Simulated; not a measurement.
## The 1T-SnSe2 monolayer under a gate

Wanted: Fermi level and gate voltage of the 1T-SnSe2 monolayer as it is charged.

Calculated with an electronic-structure code; plane-wave DFT, PBE-D3(BJ), built-in PAW.

**1. Starting point**

The cell holds 3 atoms: 2 Se and 1 Sn. Cell: a = 3.870 Å, b = 3.870 Å, c = 35.210 Å, α = 90.0°, β = 90.0°, γ = 120.0°. Vacuum lies along c.

**2. Relaxing the slab**

The starting cell is a guess, so the in-plane lattice and the atoms are relaxed first, with the slab cut off from its images along the normal.

Input file input.yaml:

```yaml
crystal:
  lattice:
    - [3.87, 0.0, 0.0]
    - [-1.935, 3.3515183126, 0.0]
    - [0.0, 0.0, 35.2104890424]
  atoms:
    - { symbol: Se, position: [0.6666666667, 0.3333333333, 0.4700303929] }
    - { symbol: Sn, position: [0.0, 0.0, 0.5] }
    - { symbol: Se, position: [0.3333333333, 0.6666666667, 0.5299696071] }
  periodic: [true, true, false]
kpoints:
  mp_grid: { grid: [12, 12, 1] }
hamiltonian:
  xc: pbe
  dispersion: d3bj
scf:
  occupations: { method: fermi_dirac, width: 0.05 }
  convergence: { dr2_threshold: 1.0e-09 }
relax:
  f_tol: 0.004
  max_steps: 90
  cell: {}
output:
  write_potential: true
  write_density: true
  volumetric_format: npy
```

Started as:

```console
$ dft run input.yaml --threads 4 --pin off --max-ram 16384MiB --backend cpu --events-out ev --progress --plain --runs-dir out
```

Numbers of over 12 decimals in the logs are rounded to 6 here.

The program printed:

```text
Warning: relax.cell: scf.convergence.dr2_threshold = 1e-9 eV is looser than the 2.04549250463e-10 eV advised for a relaxation that steers and ends on the stress (1e-10 eV for each atom of the cell: 3, times the square of relax.cell.stress_2d_tol = 0.05 N/m over 12.1 Å (the atoms' height at the walk's start and 5 Å past either face), 4.129e-2 GPa, over a crystal's default 0.05). What an SCF threshold leaves in a stress goes as its square root, and in the free energy as the threshold itself, and one threshold admits the most on a small cell: [figures from the program's tests cut] Set scf.convergence.dr2_threshold to 2.04549250463e-10 eV or tighter. [rest of the remark cut]
Engine: dft, aarch64-unknown-linux-gnu
Pseudopotentials: kind: paw
Pseudopotential: Se, paw, valence charge 16, recommended cutoff 420 eV (normal), Se.paw
Pseudopotential: Sn, paw, valence charge 14, recommended cutoff 420 eV (normal), Sn.paw
Functional definition: PBE
  parameter kappa = 0.804
  parameter beta = 0.066725
  exchange = pbe_x(kappa = kappa, mu = beta*pi^2/3)
  correlation = pbe_c(beta = beta)
Crystal: 3 atoms, lattice volume = 456.693 Å³
Basis set: ecut = 420 eV, 8985 PW (Γ), exchange–correlation on 54×54×480 points (8 copies of the dense FFT grid, shifted against one another)
Bands: 28, of which v1, the nominal top of the filled ones, is band 23 counted from 1 (22 counted from 0)
Symmetry: 12 space group operations
Space group: P-3m1 (ITA 164), of the structure as read, at distance tolerance 7.7e-5 Å
k-points: 19 of 144
Non-local potential: Se, projectors of the file, l = 0: 2, l = 1: 2, l = 2: 3, l = 3: 1
Non-local potential: Sn, projectors of the file, l = 0: 2, l = 1: 2, l = 2: 2, l = 3: 2
PAW form: soft (Blöchl's): semilocal exchange-correlation on the pseudo side does not see the compensation charge
PAW one-centre angular grid: Se, 590 points (default); XC on 64 Gauss nodes
PAW one-centre angular grid: Sn, 590 points (default); XC on 64 Gauss nodes
Initial density: superposition of atomic densities (neutral atoms: chi_scale 0, normalization atom), corrected by the library's trained network
Initial wavefunctions: pseudopotential atomic-orbital guess
Functional: x = pbe(κ = 0.804, μ = 0.219515), c = pbe(β = 0.066725)
SCF iter   1: F=—  HF=-16961.331992 eV  |F-HF|=—  |Δ(HF+E_count)|=         —  Δρ=1.57e-3  dr2=2.12e-2  ethr=1.77e-3  ⟨swp⟩=16.6  Hψ=4083  notcnv=0
preconditioner: auto → Resta (q_TF=auto, 1.861 Å⁻¹)  ε∞=1.4  [insulator: Δε(μ)=0.684 eV  Ē_g=10.907 eV  σ=0.050 eV  W_gap=1.00  n_scr=20 (ndim 8)  ℏωp=7.0 eV  f_vac=0.827  D(μ)=0.00/eV (n_scr^D=0)  ε∞_Penn≈1.4  vacuum switching on, ρ_ref=8.6e-3 e/Å³]
SCF iter   2: F=—  HF=-16961.325277 eV  |F-HF|=—  |Δ(HF+E_count)|=   6.71e-3  Δρ=4.69e-4  dr2=9.08e-4  ethr=4.61e-5  ⟨swp⟩=4.2  Hψ=1426  notcnv=0  defer=16
SCF iter   3: F=—  HF=-16961.325564 eV  |F-HF|=—  |Δ(HF+E_count)|=   2.87e-4  Δρ=2.20e-4  dr2=1.38e-4  ethr=1.97e-6  ⟨swp⟩=3.4  Hψ=1124  notcnv=0  defer=16
SCF iter   4: F=—  HF=-16961.325731 eV  |F-HF|=—  |Δ(HF+E_count)|=   1.67e-4  Δρ=4.73e-5  dr2=9.55e-6  ethr=3.00e-7  ⟨swp⟩=3.4  Hψ=1031  notcnv=0  defer=16
SCF iter   5: F=—  HF=-16961.325734 eV  |F-HF|=—  |Δ(HF+E_count)|=   2.95e-6  Δρ=9.91e-6  dr2=3.81e-7  ethr=2.08e-8  ⟨swp⟩=3.5  Hψ=1111  notcnv=0  defer=16
SCF iter   6: F=—  HF=-16961.325759 eV  |F-HF|=—  |Δ(HF+E_count)|=   2.51e-5  Δρ=2.67e-6  dr2=2.00e-8  ethr=8.28e-10  ⟨swp⟩=3.1  Hψ=1043  notcnv=0  defer=16
SCF iter   7: F=-16961.325759 eV  HF=-16961.325759 eV  |F-HF|=6.11e-9  |Δ(HF+E_count)|=   4.30e-8  Δρ=3.65e-7  dr2=5.54e-10  ethr=2.17e-12  ⟨swp⟩=11.0  Hψ=4586  notcnv=0
SCF 1 converged in 7 iterations: F = -16961.325759 eV  dr2 = 5.54e-10
  greatest PAW one-centre occupation: 1.000 electrons in one spin orbital (limit 2), on the Se atom at site 2 (counted from 0), in its partial waves of l = 2
relax step   1: F+E_penalty+E_count = -16961.32575913 eV  Δ(F+E_penalty+E_count) = +0.000e0 eV  max|allowed force component| = 5.210e0 eV/Å  Δτ_max = 0.0000 Å  P = +17.963 N/m  Ω = 456.693 Å³  fix = [c, alpha, beta]  reactions: c +0.000 N/m  (7 SCF iters, accepted)
Crystal: 3 atoms, lattice volume = 464.542 Å³
Basis set: ecut = 420 eV, 9189 PW (Γ), exchange–correlation on 54×54×480 points (8 copies of the dense FFT grid, shifted against one another)
Initial density: handed on by an earlier stage of this run
Initial wavefunctions: those handed on with the density
iter 1 solved again at ethr=1.63e-4 eV; its pass at ethr=3.10e-3 eV (dr2=7.48e-2 eV) is discarded
SCF iter   1: F=—  HF=-16963.125519 eV  |F-HF|=—  |Δ(HF+E_count)|=         —  Δρ=3.83e-3  dr2=7.34e-2  ethr=1.63e-4  ⟨swp⟩=2.4  Hψ=4024  notcnv=0
preconditioner: auto → Resta (q_TF=auto, 1.856 Å⁻¹)  ε∞=1.4  [insulator: Δε(μ)=1.163 eV  Ē_g=10.338 eV  σ=0.050 eV  W_gap=1.00  n_scr=20 (ndim 8)  ℏωp=6.9 eV  f_vac=0.820  D(μ)=0.00/eV (n_scr^D=0)  ε∞_Penn≈1.4  vacuum switching on, ρ_ref=7.8e-3 e/Å³]
SCF iter   2: F=—  HF=-16963.107788 eV  |F-HF|=—  |Δ(HF+E_count)|=   1.77e-2  Δρ=1.76e-3  dr2=7.79e-3  ethr=1.60e-4  ⟨swp⟩=3.5  Hψ=900  notcnv=0
SCF iter   3: F=—  HF=-16963.106723 eV  |F-HF|=—  |Δ(HF+E_count)|=   1.06e-3  Δρ=7.72e-4  dr2=1.76e-3  ethr=1.69e-5  ⟨swp⟩=3.8  Hψ=1237  notcnv=0
SCF iter   4: F=—  HF=-16963.106913 eV  |F-HF|=—  |Δ(HF+E_count)|=   1.90e-4  Δρ=1.13e-4  dr2=5.20e-5  ethr=3.83e-6  ⟨swp⟩=3.2  Hψ=971  notcnv=0
SCF iter   5: F=—  HF=-16963.106948 eV  |F-HF|=—  |Δ(HF+E_count)|=   3.51e-5  Δρ=4.06e-5  dr2=6.06e-6  ethr=1.13e-7  ⟨swp⟩=3.2  Hψ=1149  notcnv=0
SCF iter   6: F=—  HF=-16963.106947 eV  |F-HF|=—  |Δ(HF+E_count)|=   1.00e-6  Δρ=7.13e-6  dr2=1.21e-7  ethr=1.32e-8  ⟨swp⟩=3.0  Hψ=1134  notcnv=0
SCF iter   7: F=—  HF=-16963.106969 eV  |F-HF|=—  |Δ(HF+E_count)|=   2.24e-5  Δρ=1.88e-6  dr2=1.86e-8  ethr=2.64e-10  ⟨swp⟩=4.6  Hψ=1457  notcnv=0
SCF iter   8: F=—  HF=-16963.106969 eV  |F-HF|=—  |Δ(HF+E_count)|=   3.81e-9  Δρ=4.78e-7  dr2=1.07e-9  ethr=4.05e-11  ⟨swp⟩=2.2  Hψ=810  notcnv=0
SCF iter   9: F=-16963.106969 eV  HF=-16963.106969 eV  |F-HF|=6.55e-11  |Δ(HF+E_count)|=  7.49e-10  Δρ=9.40e-8  dr2=3.61e-11  ethr=2.17e-12  ⟨swp⟩=12.7  Hψ=3909  notcnv=0
SCF 2 converged in 9 iterations: F = -16963.106969 eV  dr2 = 3.61e-11
relax step   2: F+E_penalty+E_count = -16963.10696929 eV  Δ(F+E_penalty+E_count) = -1.781e0 eV  max|allowed force component| = 3.093e0 eV/Å  Δτ_max = 0.1950 Å  P = +6.887 N/m  Ω = 464.542 Å³  energy of the carried Pulay correction = -5.256e-4 eV  fix = [c, alpha, beta]  reactions: c +0.000 N/m  (9 SCF iters, accepted)
Crystal: 3 atoms, lattice volume = 462.517 Å³
[...]
SCF iter   3: F=—  HF=-16963.948616 eV  |F-HF|=—  |Δ(HF+E_count)|=   9.45e-4  Δρ=4.87e-4  dr2=2.31e-3  ethr=1.84e-5  ⟨swp⟩=4.0  Hψ=1254  notcnv=0
SCF iter   4: F=—  HF=-16963.948259 eV  |F-HF|=—  |Δ(HF+E_count)|=   3.56e-4  Δρ=1.26e-4  dr2=6.40e-5  ethr=5.02e-6  ⟨swp⟩=2.9  Hψ=748  notcnv=0
SCF iter   5: F=—  HF=-16963.948257 eV  |F-HF|=—  |Δ(HF+E_count)|=   2.65e-6  Δρ=4.38e-5  dr2=9.41e-6  ethr=1.39e-7  ⟨swp⟩=3.3  Hψ=1137  notcnv=0
SCF iter   6: F=—  HF=-16963.948258 eV  |F-HF|=—  |Δ(HF+E_count)|=   1.52e-6  Δρ=9.40e-6  dr2=2.45e-7  ethr=2.04e-8  ⟨swp⟩=3.0  Hψ=1048  notcnv=0
SCF iter   7: F=—  HF=-16963.948279 eV  |F-HF|=—  |Δ(HF+E_count)|=   2.10e-5  Δρ=1.59e-6  dr2=1.85e-8  ethr=5.34e-10  ⟨swp⟩=3.6  Hψ=1239  notcnv=0
SCF iter   8: F=—  HF=-16963.948279 eV  |F-HF|=—  |Δ(HF+E_count)|=   1.59e-9  Δρ=4.25e-7  dr2=1.20e-9  ethr=4.01e-11  ⟨swp⟩=3.3  Hψ=893  notcnv=0
SCF iter   9: F=-16963.948279 eV  HF=-16963.948279 eV  |F-HF|=3.27e-11  |Δ(HF+E_count)|=  5.35e-10  Δρ=5.66e-8  dr2=1.67e-11  ethr=2.17e-12  ⟨swp⟩=10.6  Hψ=3446  notcnv=0
SCF 3 converged in 9 iterations: F = -16963.948279 eV  dr2 = 1.67e-11
relax step   3: F+E_penalty+E_count = -16963.94827909 eV  Δ(F+E_penalty+E_count) = -8.413e-1 eV  max|allowed force component| = 1.267e0 eV/Å  Δτ_max = 0.1947 Å  P = +1.131 N/m  Ω = 462.517 Å³  energy of the carried Pulay correction = -3.909e-4 eV  fix = [c, alpha, beta]  reactions: c +0.000 N/m  (9 SCF iters, accepted)
[...]
relax step   4: F+E_penalty+E_count = -16964.10408585 eV  Δ(F+E_penalty+E_count) = -1.558e-1 eV  max|allowed force component| = 4.843e-1 eV/Å  Δτ_max = 0.2000 Å  P = -1.274 N/m  Ω = 453.122 Å³  energy of the carried Pulay correction = +2.422e-4 eV  fix = [c, alpha, beta]  reactions: c -0.000 N/m  (9 SCF iters, accepted)
[...]
relax step   5: F+E_penalty+E_count = -16964.13193398 eV  Δ(F+E_penalty+E_count) = -2.785e-2 eV  max|allowed force component| = 4.293e-2 eV/Å  Δτ_max = 0.0475 Å  P = -0.533 N/m  Ω = 451.640 Å³  energy of the carried Pulay correction = +3.432e-4 eV  fix = [c, alpha, beta]  reactions: c -0.000 N/m  (7 SCF iters, accepted)
[...]
relax step   6: F+E_penalty+E_count = -16964.13417078 eV  Δ(F+E_penalty+E_count) = -2.237e-3 eV  max|allowed force component| = 1.150e-2 eV/Å  Δτ_max = 0.0016 Å  P = -0.193 N/m  Ω = 448.580 Å³  energy of the carried Pulay correction = +5.529e-4 eV  fix = [c, alpha, beta]  reactions: c -0.000 N/m  (6 SCF iters, accepted)
[...]
relax step   7: F+E_penalty+E_count = -16964.13479940 eV  Δ(F+E_penalty+E_count) = -6.286e-4 eV  max|allowed force component| = 5.982e-3 eV/Å  Δτ_max = 0.0038 Å  P = +0.001 N/m  Ω = 446.235 Å³  energy of the carried Pulay correction = +7.146e-4 eV  fix = [c, alpha, beta]  reactions: c +0.000 N/m  (6 SCF iters, accepted)
[...]
relax step   8: F+E_penalty+E_count = -16964.13480927 eV  Δ(F+E_penalty+E_count) = -9.868e-6 eV  max|allowed force component| = 1.489e-4 eV/Å  Δτ_max = 0.0007 Å  P = -0.001 N/m  Ω = 446.156 Å³  energy of the carried Pulay correction = +7.201e-4 eV  fix = [c, alpha, beta]  reactions: c -0.000 N/m  (5 SCF iters, accepted)
Initial wavefunctions: pseudopotential atomic-orbital guess (no wavefunctions were taken with the density)
iter 1 solved again at ethr=1.50e-6 eV; its pass at ethr=3.10e-3 eV (dr2=6.92e-4 eV) is discarded
SCF iter   1: F=—  HF=-16964.134448 eV  |F-HF|=—  |Δ(HF+E_count)|=         —  Δρ=8.99e-6  dr2=8.24e-8  ethr=1.50e-6  ⟨swp⟩=4.4  Hψ=5289  notcnv=0
eigensolver tolerance schedule: the retry pair's looser diagonalisation over-reported the residual by 8396.90 of it (diagonalisation noise at an unbounded share of the residual, at the tolerance the schedule requests for it); recorded, not acted on — ethr = c·dr2/N_el stays at c = 1.0e-1
SCF iter   2: F=—  HF=-16964.134438 eV  |F-HF|=—  |Δ(HF+E_count)|=   9.92e-6  Δρ=5.02e-6  dr2=5.93e-8  ethr=1.79e-10  ⟨swp⟩=5.4  Hψ=1819  notcnv=0
SCF iter   3: F=—  HF=-16964.134438 eV  |F-HF|=—  |Δ(HF+E_count)|=   2.60e-8  Δρ=2.30e-6  dr2=2.09e-8  ethr=1.29e-10  ⟨swp⟩=2.2  Hψ=790  notcnv=0
SCF iter   4: F=—  HF=-16964.134438 eV  |F-HF|=—  |Δ(HF+E_count)|=   6.43e-9  Δρ=7.00e-7  dr2=1.12e-9  ethr=4.54e-11  ⟨swp⟩=2.9  Hψ=742  notcnv=0
SCF iter   5: F=-16964.134438 eV  HF=-16964.134438 eV  |F-HF|=1.82e-11  |Δ(HF+E_count)|=  9.31e-10  Δρ=1.23e-7  dr2=4.12e-11  ethr=2.17e-12  ⟨swp⟩=16.6  Hψ=4211  notcnv=0
SCF 9 converged in 5 iterations: F = -16964.134438 eV  dr2 = 4.12e-11
relax step   9: F+E_penalty+E_count = -16964.13443849 eV  Δ(F+E_penalty+E_count) = +3.708e-4 eV  max|allowed force component| = 3.909e-4 eV/Å  Δτ_max = 0.0000 Å  P = -0.019 N/m  Ω = 446.156 Å³  fix = [c, alpha, beta]  reactions: c -0.000 N/m  stress off target by 1.92e-2 N/m on what of the cell is left free  SCF on the basis re-selected at this cell (its energy is not comparable with the rows above)  (5 SCF iters)
basis re-selected at this cell: Δ(F+E_penalty+E_count) = +3.708e-4 eV, ΔP = -0.019 N/m vs the last step (what re-selecting the basis moved, of the pressure what is left beyond the Pulay correction that the steps carried, after the strain that the cell walked since its last selection, with what the two solves' SCF thresholds leave and, on support functions, any second-order correction that the steps lacked; it is no m [...]
SCF converged after 5 iterations
Free energy (F): -16964.134438 eV
Harris-Foulkes:  -16964.134438 eV  (|F-HF|=1.82e-11)
Internal energy: -16964.134403 eV  (E = F + TS)
E sigma→0 (E₀):  -16964.134421 eV
Entropy (-TS):   -0.000035 eV (-0.012 meV/atom)
Fermi energy:    -5.550778 eV
--- Per-component energies (eV) ---
  E_band       = -1498.945674
  E_kinetic    = 423.823786
  E_local      = -114115.279233  (includes V_loc(G=0)·N_el)
  E_nonlocal   = -1222.406391
  E_hartree    = 56815.207094
  E_xc         = -589.167802
  E_vxc        = -290.403608  (∫ρ·V_xc dr)
  E_paw        = -7963.857359  (= ΣΔE_a)
  E_vpaw       = 74.906780  (= ΣTr[D̂ρ^β])
  E_aug_tail   = -0.001214  (compensation charges beyond the density's cutoff)
  E_ewald      = 49688.303653
  E_disp       = -0.756938  (pairwise vdW)
  E_smearing   = -0.000035  (= −TS)
  E_closure    = 0.000000  (closes the sum)
  Σ components = -16964.134438   (vs F -16964.134438, Δ=0.00e0)
--- Forces (eV/Å), atoms counted from 1 ---
  atom   1  Se     0.00000000    -0.00000000    -0.00039094
  atom   2  Sn    -0.00000000     0.00000000     0.00000000
  atom   3  Se    -0.00000000     0.00000000     0.00039094
  max |Σ_I F_I| component: 9.25e-18 eV/Å
--- 2D stress c σ (N/m, compression-positive) ---
       -0.019161      -0.000000       0.000000
       -0.000000      -0.019161       0.000000
        0.000000       0.000000      -0.000000
  P = ½ c Tr σ = -0.0192 N/m
--- Band table (eV; the first three rows and the last of 19) ---
  k-point 0: bands = [... 19 lower, -6.4231, -6.4231, -6.0366, -6.0366, -4.3683, -2.8431, -1.3368, -1.3368, ... 1 higher]
  k-point 1: bands = [... 19 lower, -7.0457, -6.6554, -6.4054, -5.9738, -3.9856, -2.4008, -1.5090, -1.1755, ... 1 higher]
  k-point 2: bands = [... 19 lower, -7.2304, -7.0808, -6.9459, -5.9774, -3.7241, -2.1026, -1.0258, -0.8002, ... 1 higher]
  k-point 18: bands = [... 19 lower, -9.6070, -9.2415, -6.8508, -6.8508, -4.1804, -0.7583, -0.7583, 0.6143, ... 1 higher]
  the weakly bound empty levels are not read free of the cell's end (no_gap_told)
--- Relaxed structure (8 steps of the walk, 8 accepted, 1 SCFs on fresh bases) ---
  F+E_penalty+E_count = -16964.13443849 eV   max|allowed force component| = 3.909e-4 eV/Å   (the final SCF, on the basis selected at the relaxed cell)
  cell:  # Å, volume = 446.1555 Å³
    - [3.825091, 0, 0]
    - [-1.912546, 3.312626, 0]
    - [0, 0, 35.2104890424]
  atoms:
    - { symbol: Se, position: [0.666667, 0.333333, 0.454550] }
    - { symbol: Sn, position: [0, 0, 0.500000] }
    - { symbol: Se, position: [0.333333, 0.666667, 0.545450] }
```

Wall time 32 s (4 threads of Arm Neoverse V1, shared host); peak memory 0.86 GiB.

The steps of the relaxation:

```
step  energy less that of the first step (eV)  largest force component (eV/Å)  volume (Å³)
   1                                   0.0000                          5.2102       456.69
   2                                  -1.7812                          3.0933       464.54
   3                                  -2.6225                          1.2672       462.52
   4                                  -2.7783                          0.4843       453.12
   5                                  -2.8062                          0.0429       451.64
   6                                  -2.8084                          0.0115       448.58
   7                                  -2.8090                          0.0060       446.24
   8                                  -2.8090                          0.0001       446.16
  9*                                  -2.8087                          0.0004       446.16
```

Relaxation steps marked * repeat the geometry before them on a plane-wave basis chosen anew for their cell, so energy and pressure can jump there.

Forces are held to the 12 operations that the run works with; a distortion that breaks them can't arise in this run.

```
cell as run  before  after  change
      a (Å)   3.870  3.825  -1.2 %
      b (Å)   3.870  3.825  -1.2 %
```

The atoms that moved most (Å, along periodic axes as changes of fractional coordinates times the final cell, across vacuum about the mean position):

```
atom     dx     dy      dz  length
 Se1  0.000  0.000  -0.545   0.545
 Se3  0.000  0.000   0.545   0.545
```

Final coordinates:

```xyz
3
Lattice="3.8251 0.0000 0.0000 -1.9125 3.3126 0.0000 0.0000 0.0000 35.2105" Properties=species:S:1:pos:R:3
Se    1.9125    1.1042   16.0049
Sn    0.0000    0.0000   17.6052
Se    0.0000    2.2084   19.2056
```

The lattice constant a goes from 3.870 to 3.825 Å.

(Continued in part 2 of 3.)

[Logs are printed without paths, hosts, clocks, repeated set-up lines and the standing remarks that a program may print on its own settings, such as how far it seeks lower states.]

[Hosts, paths, dates, database ids (printed as entryN), source tags and the programs' standing remarks are cut or masked in the printed files.]

[Maps of the electrostatic potential energy from the program leave out the sawtooth potential of an applied field or a dipole correction, so their vacuum need not be flat; planar profiles and work functions include it.]
